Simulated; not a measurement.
# TeWSe monolayer, Janus: modes against biaxial strain in the plane of the sheet

Aim: how do the optical modes of TeWSe monolayer, Janus shift and split under this strain?

Main program and level: unnamed code; DFT PBEsol, scalar-relativistic, plane waves, PAW; PAW set soft_1.

## 1. The starting structure

The cell holds 3 atoms: 1 W, 1 Se and 1 Te. Cell: a = 3.300 Å, b = 3.300 Å, c = 30.400 Å, α = 90.0°, β = 90.0°, γ = 120.0°. Vacuum lies along c. The height across the vacuum is the one that the program set for its solve, not the one typed.

## 2. A rough relaxation first

The start is far from rest, so a relaxation with loose tolerances brings it close first. The program lengthens the typed cell of 20.0 Å along the normal to 30.4 Å, as its cut-off of the electrostatics needs, and moves no atom.

File input.yaml:

```yaml
crystal:
  lattice:
    - [3.3, 0.0, 0.0]
    - [-1.65, 2.85788, 0.0]
    - [0.0, 0.0, 20.0]
  atoms:
    - { symbol: W, position: [0.333333, 0.666667, 0.5] }
    - { symbol: Se, position: [0.666667, 0.333333, 0.58] }
    - { symbol: Te, position: [0.666667, 0.333333, 0.415] }
  periodic: [true, true, false]
kpoints:
  mp_grid: { grid: [9, 9, 1] }
hamiltonian:
  xc: pbesol
  pseudopotentials: { kind: paw, paw: { folder: soft_1 }, xc_functional: pbe }
scf:
  occupations: { method: gaussian, width: 0.1 }
output:
  forces: true
  stress: true
  eigenvalues: true
relax:
  adjacent_minimum: "off"
  f_tol: 0.05
  max_steps: 80
  cell: { stress_2d_tol: 0.02 }
```

Run with:

```bash
$ dft run input.yaml --threads 4 --pin off --max-ram 16384MiB --backend cpu --events-out ev --progress --plain --runs-dir out
```

Numbers of over 12 decimals in the logs are rounded to 6 here.

What it wrote:

```text
[...]
F+E_penalty+E_count = -22584.27676872 eV   max|allowed force component| = 6.721e-3 eV/Å   (the final SCF, on the basis selected at the relaxed cell)
  cell:  # Å, volume = 301.0540 Å³
    - [3.381583, 0, 0]
    - [-1.690792, 2.928537, 0]
    - [0, 0, 30.4]
  atoms:
    - { symbol: W, position: [0.333333, 0.666667, 0.330586] }
    - { symbol: Se, position: [0.666667, 0.333333, 0.383845] }
    - { symbol: Te, position: [0.666667, 0.333333, 0.269122] }
[key lines of the parts left out:]
SCF converged after 10 iterations
Free energy (F): -22584.276769 eV
Fermi energy:    -4.245606 eV
P = ½ c Tr σ = -0.0195 N/m
```

Elapsed: 25 s, on 4 threads of Arm Neoverse V1, shared host; peak memory 0.64 GiB.

The steps of the relaxation:

| step | energy less that of the first step (eV) | largest force component (eV/Å) | volume (Å³) |
| --- | --- | --- | --- |
| 1 | 0.0000 | 3.8603 | 286.70 |
| 2 | -0.3586 | 1.4522 | 291.50 |
| 3 | -0.3979 | 0.7871 | 292.78 |
| 4 | -0.4305 | 0.0951 | 306.82 |
| 5 | -0.4386 | 0.0321 | 301.36 |
| 6 | -0.4387 | 0.0063 | 301.05 |
| 7* | -0.4396 | 0.0067 | 301.05 |

Relaxation steps marked * repeat the geometry before them on a plane-wave basis chosen anew for their cell, so energy and pressure can jump there.

Forces are held to the 6 operations that the run works with; a distortion that breaks them can't arise in this run.

| cell as run | before | after | change |
| --- | --- | --- | --- |
| a (Å) | 3.300 | 3.382 | +2.5 % |
| b (Å) | 3.300 | 3.382 | +2.5 % |

The atoms that moved most (Å, along periodic axes as changes of fractional coordinates times the final cell, across vacuum about the mean position):

| atom | dx | dy | dz | length |
| --- | --- | --- | --- | --- |
| Te3 | 0.000 | 0.000 | -0.119 | 0.119 |
| Se2 | 0.000 | 0.000 | 0.069 | 0.069 |
| W1 | 0.000 | 0.000 | 0.050 | 0.050 |

Final coordinates:

```cif
data_structure
_symmetry_space_group_name_H-M 'P 1'
_symmetry_Int_Tables_number 1
_cell_length_a 3.3816
_cell_length_b 3.3816
_cell_length_c 30.4000
_cell_angle_alpha 90.000
_cell_angle_beta 90.000
_cell_angle_gamma 120.000
_cell_volume 301.05
loop_
_atom_site_label
_atom_site_type_symbol
_atom_site_fract_x
_atom_site_fract_y
_atom_site_fract_z
_atom_site_occupancy
W1 W 0.33333 0.66667 0.33059 1
Se2 Se 0.66667 0.33333 0.38385 1
Te3 Te 0.66667 0.33333 0.26912 1
```

Numbers from this step:

```
gap on the k-mesh : 1.499 eV
area per atom     : 3.301 Å²
```

The relaxation ends with a largest force component of 0.0067 eV/Å.

## 3. Bringing the structure to rest

The cell and atoms are relaxed, since residual forces and stress would shift the frequencies.

File input.yaml:

```yaml
crystal:
  lattice:
    - [3.3815833138, 0.0, 0.0]
    - [-1.6907916569, 2.9285370548, 0.0]
    - [0.0, 0.0, 30.4]
  atoms:
    - { symbol: W, position: [0.3333333333, 0.6666666667, 0.3305859827] }
    - { symbol: Se, position: [0.6666666667, 0.3333333333, 0.383845016] }
    - { symbol: Te, position: [0.6666666667, 0.3333333333, 0.2691216328] }
  periodic: [true, true, false]
kpoints:
  mp_grid: { grid: [9, 9, 1] }
hamiltonian:
  xc: pbesol
  pseudopotentials: { kind: paw, paw: { folder: soft_1 }, xc_functional: pbe }
scf:
  occupations: { method: gaussian, width: 0.02 }
output:
  forces: true
  stress: true
  eigenvalues: true
  write_density: true
  write_potential: true
  elf: true
  volumetric_format: npy
relax:
  adjacent_minimum: "off"
  f_tol: 0.005
  max_steps: 80
  cell: { stress_2d_tol: 0.02 }
```

What it wrote:

```text
[...]
Crystal: 3 atoms, lattice volume = 301.054 Å³
Basis set: ecut = 420 eV, 5921 PW (Γ), exchange–correlation on 48×48×432 points (8 copies of the dense FFT grid, shifted against one another)
Bands: 28, of which v1, the nominal top of the filled ones, is band 23 counted from 1 (22 counted from 0)
Symmetry: 6 space group operations
[...]
k-points: 12 of 81 (time reversal used)
[...]
SCF iter   1: F=—  HF=-22584.725172 eV  |F-HF|=—  |Δ(HF+E_count)|=         —  Δρ=1.49e-2  dr2=2.50e0  ethr=3.10e-3  ⟨swp⟩=19.0  Hψ=2797  notcnv=0
[...]
SCF iter  10: F=-22584.276769 eV  HF=-22584.276769 eV  |F-HF|=6.48e-9  |Δ(HF+E_count)|=   1.96e-7  Δρ=1.89e-6  dr2=1.93e-8  ethr=2.17e-10  ⟨swp⟩=29.1  Hψ=3561  notcnv=0
SCF 1 converged in 10 iterations: F = -22584.276769 eV  dr2 = 1.93e-8
[...]
relax step   1: F+E_penalty+E_count = -22584.27676871 eV  Δ(F+E_penalty+E_count) = +0.000e0 eV  max|allowed force component| = 6.710e-3 eV/Å  Δτ_max = 0.0000 Å  P = -0.019 N/m  Ω = 301.054 Å³  fix = [c, alpha, beta]  reactions: c +0.000 N/m  (10 SCF iters, dr2 threshold 1.00e-7 eV, accepted)
Crystal: 3 atoms, lattice volume = 301.019 Å³
[...]
SCF iter   7: F=-22584.276767 eV  HF=-22584.276767 eV  |F-HF|=5.60e-10  |Δ(HF+E_count)|=  6.26e-10  Δρ=1.49e-7  dr2=4.03e-11  ethr=6.12e-12  ⟨swp⟩=14.7  Hψ=2812  notcnv=0
SCF 2 converged in 7 iterations: F = -22584.276767 eV  dr2 = 4.03e-11
relax step   2: F+E_penalty+E_count = -22584.27676738 eV  Δ(F+E_penalty+E_count) = +1.335e-6 eV  max|allowed force component| = 1.007e-2 eV/Å  Δτ_max = 0.0008 Å  P = +0.020 N/m  Ω = 301.019 Å³  energy of the carried Pulay correction = +2.043e-6 eV  fix = [c, alpha, beta]  (7 SCF iters, dr2 threshold 2.81e-9 eV, rejected (line search))
Crystal: 3 atoms, lattice volume = 301.009 Å³
[...]
SCF iter  10: F=-22584.276773 eV  HF=-22584.276773 eV  |F-HF|=2.55e-11  |Δ(HF+E_count)|=  7.28e-11  Δρ=5.26e-9  dr2=5.57e-13  ethr=1.00e-12  ⟨swp⟩=11.2  Hψ=2027  notcnv=0
SCF 3 converged in 10 iterations: F = -22584.276773 eV  dr2 = 5.57e-13
relax step   3: F+E_penalty+E_count = -22584.27677344 eV  Δ(F+E_penalty+E_count) = -4.729e-6 eV  max|allowed force component| = 6.061e-4 eV/Å  Δτ_max = 0.0002 Å  P = +0.001 N/m  Ω = 301.009 Å³  energy of the carried Pulay correction = +2.641e-6 eV  fix = [c, alpha, beta]  reactions: c +0.000 N/m  (10 SCF iters, accepted)
[...]
SCF iter   1: F=—  HF=-22584.276772 eV  |F-HF|=—  |Δ(HF+E_count)|=         —  Δρ=4.62e-7  dr2=5.97e-10  ethr=6.86e-8  ⟨swp⟩=7.9  Hψ=4358  notcnv=0
eigensolver tolerance schedule: the retry pair's looser diagonalisation over-reported the residual by 52878.15 of it (diagonalisation noise at an unbounded share of the residual, at the tolerance the schedule requests for it); recorded, not acted on — ethr = c·dr2/N_el stays at c = 1.0e-1
[...]
SCF iter   2: F=—  HF=-22584.276771 eV  |F-HF|=—  |Δ(HF+E_count)|=   1.24e-6  Δρ=3.47e-7  dr2=1.17e-9  ethr=1.30e-12  ⟨swp⟩=7.3  Hψ=1457  notcnv=0
[...]
SCF iter   7: F=-22584.276771 eV  HF=-22584.276771 eV  |F-HF|=7.28e-12  |Δ(HF+E_count)|=  3.64e-12  Δρ=2.16e-8  dr2=1.85e-12  ethr=1.00e-12  ⟨swp⟩=7.2  Hψ=1702  notcnv=0
SCF 4 converged in 7 iterations: F = -22584.276771 eV  dr2 = 1.85e-12
relax step   4: F+E_penalty+E_count = -22584.27677095 eV  Δ(F+E_penalty+E_count) = +2.491e-6 eV  max|allowed force component| = 6.065e-4 eV/Å  Δτ_max = 0.0000 Å  P = +0.001 N/m  Ω = 301.009 Å³  fix = [c, alpha, beta]  reactions: c +0.000 N/m  stress off target by 1.13e-3 N/m on what of the cell is left free  SCF on the basis re-selected at this cell (its energy is not comparable with the rows above)  (7 SCF iters)
basis re-selected at this cell: Δ(F+E_penalty+E_count) = +2.491e-6 eV, ΔP = -0.000 N/m vs the last step (what re-selecting the basis moved, of the pressure what is left beyond the Pulay correction that the steps carried, after the strain that the cell walked since its last selection, with what the two solves' SCF thresholds leave and, on support functions, any second-order correction that the steps lacked; it is no m [...]
SCF converged after 7 iterations
Free energy (F): -22584.276771 eV
[...]
Internal energy: -22584.276771 eV  (E = F + TS)
E sigma→0 (E₀):  -22584.276771 eV
Fermi energy:    -4.245761 eV
[...]
--- Forces (eV/Å), atoms counted from 1 ---
  atom   1  W      0.00000000     0.00000000     0.00060654
  atom   2  Se     0.00000000     0.00000000    -0.00034509
  atom   3  Te     0.00000000     0.00000000    -0.00026135
  max |Σ_I F_I| component: 1.01e-7 eV/Å
--- 2D stress c σ (N/m, compression-positive) ---
        0.001133       0.000000       0.000000
        0.000000       0.001133       0.000000
        0.000000       0.000000       0.000000
  P = ½ c Tr σ = 0.0011 N/m
--- Band table (eV; the first three rows and the last of 12) ---
  k-point 0: bands = [... 19 lower, -7.1710, -5.7773, -5.7773, -5.2573, -1.9887 (-1.9887°), -1.9887 (-1.9887°), -1.1522, -1.1522, ... 1 higher]
  k-point 1: bands = [... 19 lower, -7.0702, -6.0116, -5.9850, -5.2701, -2.4288, -2.0638 (-2.0638°), -1.9537 (-1.9537°), -1.2673, ... 1 higher]
  k-point 2: bands = [... 19 lower, -7.0789, -6.4984, -6.1014, -5.6475, -3.1485, -2.3652, -2.2918, -1.0141, ... 1 higher]
  k-point 11: bands = [... 19 lower, -8.4133, -8.2951, -7.0513, -4.9952, -3.4963, -2.5619, -1.6163, -0.2105, ... 1 higher]
  ° read free of the cell's end (the report's vacuum.weakly_bound_levels)
--- Relaxed structure (3 steps of the walk, 2 accepted, 1 SCFs on fresh bases) ---
[...]
cell:  # Å, volume = 301.0089 Å³
    - [3.381330, 0.0, 0.0]
    - [-1.690665, 2.928318, 0.0]
    - [0.0, 0.0, 30.4]
  atoms:
    - { symbol: W, position: [0.333333, 0.666667, 0.330588] }
    - { symbol: Se, position: [0.666667, 0.333333, 0.383837] }
    - { symbol: Te, position: [0.666667, 0.333333, 0.269127] }
```

Run time: 15 s. Hardware: 4 threads; peak memory 0.65 GiB; 55 s of CPU time.

Little changed from the start: no atom moved by 0.005 Å and no cell edge by 0.1 %.

Valence density in the ac plane at fractional y = 0.333, with atoms of Se and Te within 0.2 Å of it. It is the smooth field of the valence electrons, not physical close to the nuclei.

Ten steps, logarithmic in the rise over the least value, from '_' (0 e/Å³) to '@' (23 e/Å³), each cell a mean:
```
__________________________________
__________________________________
__________________________________
__________________________________
__________________________________
__________________________________
__________________________________
__________________________________
__________________________________
__________________________________
__________________________________
__________________________________
__________________________________
____________________........______
....______....::--++%%@@@@##++--::
::::::::::::::::::::--====--::::::
::::::::::::::::::::::----::::::::
::..........::--==**##%%%%##++==::
______________......::::::::....__
__________________________________
__________________________________
__________________________________
__________________________________
__________________________________
```
Columns run along a (3.4 Å), rows up along c (30.4 Å). Atoms in or near the plane, at fractional coordinates: Se at (0.67, 0.38), Te at (0.67, 0.27).

ELF in the ac plane at fractional y = 0.333, with atoms of Se and Te within 0.2 Å of it. It is the smooth field of the valence electrons, not physical close to the nuclei.

Values, 24 rows by 14 columns, each cell a mean:
```
0.00 0.00 0.00 0.00 0.00 0.00 0.00 0.00 0.00 0.00 0.00 0.00 0.00 0.00
0.00 0.00 0.00 0.00 0.00 0.00 0.00 0.00 0.00 0.00 0.00 0.00 0.00 0.00
0.00 0.00 0.00 0.00 0.00 0.00 0.00 0.00 0.00 0.00 0.00 0.00 0.00 0.00
0.00 0.00 0.00 0.00 0.00 0.00 0.00 0.00 0.00 0.00 0.00 0.00 0.00 0.00
0.00 0.00 0.00 0.00 0.00 0.00 0.00 0.00 0.00 0.00 0.00 0.00 0.00 0.00
0.00 0.00 0.00 0.00 0.00 0.00 0.00 0.00 0.00 0.00 0.00 0.00 0.00 0.00
0.00 0.00 0.00 0.00 0.00 0.00 0.00 0.00 0.00 0.00 0.00 0.00 0.00 0.00
0.00 0.00 0.00 0.00 0.00 0.00 0.00 0.00 0.00 0.00 0.00 0.00 0.00 0.00
0.00 0.00 0.00 0.00 0.00 0.00 0.00 0.00 0.00 0.00 0.00 0.00 0.00 0.00
0.00 0.00 0.00 0.00 0.00 0.00 0.00 0.00 0.00 0.00 0.00 0.00 0.00 0.00
0.00 0.00 0.00 0.00 0.00 0.00 0.00 0.00 0.00 0.00 0.00 0.00 0.00 0.00
0.00 0.00 0.00 0.00 0.00 0.00 0.00 0.00 0.00 0.00 0.00 0.00 0.00 0.00
0.01 0.00 0.00 0.00 0.01 0.02 0.05 0.08 0.11 0.13 0.13 0.10 0.06 0.03
0.22 0.07 0.02 0.03 0.13 0.36 0.56 0.68 0.75 0.77 0.76 0.72 0.63 0.48
0.59 0.31 0.15 0.20 0.46 0.71 0.77 0.70 0.54 0.42 0.47 0.62 0.75 0.76
0.34 0.25 0.22 0.23 0.29 0.41 0.50 0.53 0.50 0.46 0.47 0.52 0.52 0.46
0.34 0.26 0.22 0.24 0.30 0.39 0.42 0.39 0.34 0.31 0.32 0.37 0.41 0.41
0.54 0.40 0.26 0.31 0.49 0.53 0.43 0.27 0.13 0.08 0.10 0.19 0.36 0.49
0.41 0.18 0.08 0.10 0.29 0.56 0.69 0.74 0.74 0.74 0.74 0.74 0.73 0.65
0.04 0.01 0.01 0.01 0.02 0.07 0.16 0.25 0.31 0.34 0.33 0.28 0.20 0.11
0.00 0.00 0.00 0.00 0.00 0.00 0.00 0.00 0.01 0.01 0.01 0.01 0.00 0.00
0.00 0.00 0.00 0.00 0.00 0.00 0.00 0.00 0.00 0.00 0.00 0.00 0.00 0.00
0.00 0.00 0.00 0.00 0.00 0.00 0.00 0.00 0.00 0.00 0.00 0.00 0.00 0.00
0.00 0.00 0.00 0.00 0.00 0.00 0.00 0.00 0.00 0.00 0.00 0.00 0.00 0.00
```
Columns run along a (3.4 Å), rows up along c (30.4 Å). Atoms in or near the plane, at fractional coordinates: Se at (0.67, 0.38), Te at (0.67, 0.27).

Electrostatic potential energy in the ac plane at fractional y = 0.333, with atoms of Se and Te within 0.2 Å of it. With pseudopotentials it is smooth inside the atoms' cores, unlike the true potential.

Values in eV, 24 rows by 14 columns, each cell a mean:
```
  0   0   0   0   0   0   0   0   0   0   0   0   0   0
  0   0   0   0   0   0   0   0   0   0   0   0   0   0
  0   0   0   0   0   0   0   0   0   0   0   0   0   0
  0   0   0   0   0   0   0   0   0   0   0   0   0   0
  0   0   0   0   0   0   0   0   0   0   0   0   0   0
  0   0   0   0   0   0   0   0   0   0   0   0   0   0
  0   0   0   0   0   0   0   0   0   0   0   0   0   0
  0   0   0   0   0   0   0   0   0   0   0   0   0   0
  0   0   0   0   0   0   0   0   0   0   0   0   0   0
  0   0   0   0   0   0   0   0   0   0   0   0   0   0
  0   0   0   0   0   0   0   0   0   0   0   0   0   0
  0   0   0   0   0   0   0   0   0   0   0   0   0   0
  0   0   0   0   0   0   0   0   0   0   0   0   0   0
  0   0   0   0   0  -1  -1  -2  -3  -3  -3  -2  -1  -1
 -5  -3  -2  -2  -4 -10 -18 -18 -11  -7  -8 -14 -19 -14
 -9 -11 -12 -12 -10  -9 -10 -12 -13 -12 -12 -12 -11  -9
 -9 -11 -12 -12 -10  -9 -10 -11 -12 -12 -12 -11 -10  -9
-10  -5  -4  -4  -7 -15 -22 -22 -13  -7  -9 -17 -23 -21
 -2  -2  -1  -1  -2  -3  -5  -7  -9 -10  -9  -8  -6  -4
  0   0   0   0   0   0   0   0   0   0   0   0   0   0
  0   0   0   0   0   0   0   0   0   0   0   0   0   0
  0   0   0   0   0   0   0   0   0   0   0   0   0   0
  0   0   0   0   0   0   0   0   0   0   0   0   0   0
  0   0   0   0   0   0   0   0   0   0   0   0   0   0
```
Columns run along a (3.4 Å; values clipped at the 3rd and 97th percentile), rows up along c (30.4 Å). Atoms in or near the plane, at fractional coordinates: Se at (0.67, 0.38), Te at (0.67, 0.27).

(Part 1 of 3 ends here.)

[Logs are printed without paths, hosts, clocks, repeated set-up lines and the standing remarks that a program may print on its own settings, such as how far it seeks lower states.]

[Hosts, paths, dates, database ids (printed as entryN), source tags and the programs' standing remarks are cut or masked in the printed files.]
